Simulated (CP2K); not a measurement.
Ethanol has these distinct C atoms: C1 (bonded to C and 3 H) and C2 (bonded to C, O and 2 H).

```xyz
9

C    -0.8763    0.2191    0.1914
C     0.3942   -0.3493   -0.4260
O     1.5752    0.3867   -0.0497
H    -1.7587   -0.3503   -0.1354
H    -1.0112    1.2691   -0.1000
H    -0.8363    0.1688    1.2900
H     0.5108   -1.4169   -0.1691
H     0.3590   -0.2792   -1.5214
H     1.6433    0.3519    0.9202
```

Their partial C K spectra (CP2K XAS_TDP, all-electron GAPW, PBEh(45%), aug-cc-pVDZ, TDA, GW2X-corrected core level, no relativity) are given in random order, each times the number of alike atoms.

Gaussian full width 0.5 eV, oscillator strength per eV, alike atoms added, rows of zeros left out:

| E (eV) | curve 1 | curve 2 |
| --- | --- | --- |
| 289.50 | 0.000 | 0.001 |
| 289.75 | 0.000 | 0.007 |
| 290.00 | 0.000 | 0.013 |
| 290.25 | 0.000 | 0.010 |
| 290.50 | 0.000 | 0.026 |
| 290.75 | 0.001 | 0.052 |
| 291.00 | 0.013 | 0.043 |
| 291.25 | 0.036 | 0.018 |
| 291.50 | 0.024 | 0.010 |
| 291.75 | 0.015 | 0.014 |
| 292.00 | 0.049 | 0.014 |
| 292.25 | 0.062 | 0.010 |
| 292.50 | 0.027 | 0.006 |
| 292.75 | 0.008 | 0.009 |
| 293.00 | 0.012 | 0.031 |
| 293.25 | 0.022 | 0.061 |
| 293.50 | 0.020 | 0.055 |
| 293.75 | 0.015 | 0.021 |
| 294.00 | 0.010 | 0.015 |
| 294.25 | 0.026 | 0.011 |
| 294.50 | 0.061 | 0.006 |
| 294.75 | 0.063 | 0.007 |
| 295.00 | 0.044 | 0.023 |
| 295.25 | 0.025 | 0.035 |
| 295.50 | 0.008 | 0.019 |
| 295.75 | 0.007 | 0.007 |
| 296.00 | 0.008 | 0.005 |
| 296.25 | 0.009 | 0.003 |
| 296.50 | 0.020 | 0.001 |
| 296.75 | 0.034 | 0.001 |
| 297.00 | 0.032 | 0.002 |
| 297.25 | 0.014 | 0.003 |
| 297.50 | 0.004 | 0.009 |
| 297.75 | 0.002 | 0.009 |
| 298.00 | 0.003 | 0.003 |
| 298.25 | 0.003 | 0.002 |
| 298.50 | 0.003 | 0.013 |
| 298.75 | 0.005 | 0.030 |
| 299.00 | 0.007 | 0.039 |
| 299.25 | 0.006 | 0.035 |
| 299.50 | 0.003 | 0.025 |
| 299.75 | 0.004 | 0.014 |

Q: Which curve belongs to which atom?

Curve 1: C2 (bonded to C, O and 2 H), leading line at 291.30 eV (f = 0.020 an atom), ionisation energy 293.62 eV, term value 2.32 eV. Curve 2: C1 (bonded to C and 3 H), leading line at 289.99 eV (f = 0.007 an atom), ionisation energy 292.20 eV, term value 2.21 eV. The leading line of an atom is its first one with 35 % of the strongest within 2.5 eV of its lowest line over the strength cut. A line lies at the core ionisation energy, which rises as an atom loses charge to its neighbours or to a π system, less the term value, which is large for a low π* or σ* orbital with weight on that atom.

Cost of the run (CP2K, core-level spectrum, PBEh(45%), all-electron, C2H6O, 9 atoms, basis aug-cc-pVDZ): 13 s of wall time on 2 threads of Arm Neoverse V2, shared host.

[Banner, clock and machine lines of the logs are left out without a mark of their own.]

[Logs are printed without paths, hosts, clocks, repeated set-up lines and the standing remarks that a program may print on its own settings, such as how far it seeks lower states.]

[Hosts, paths, dates, database ids (printed as entryN), source tags and the programs' standing remarks are cut or masked in the printed files.]
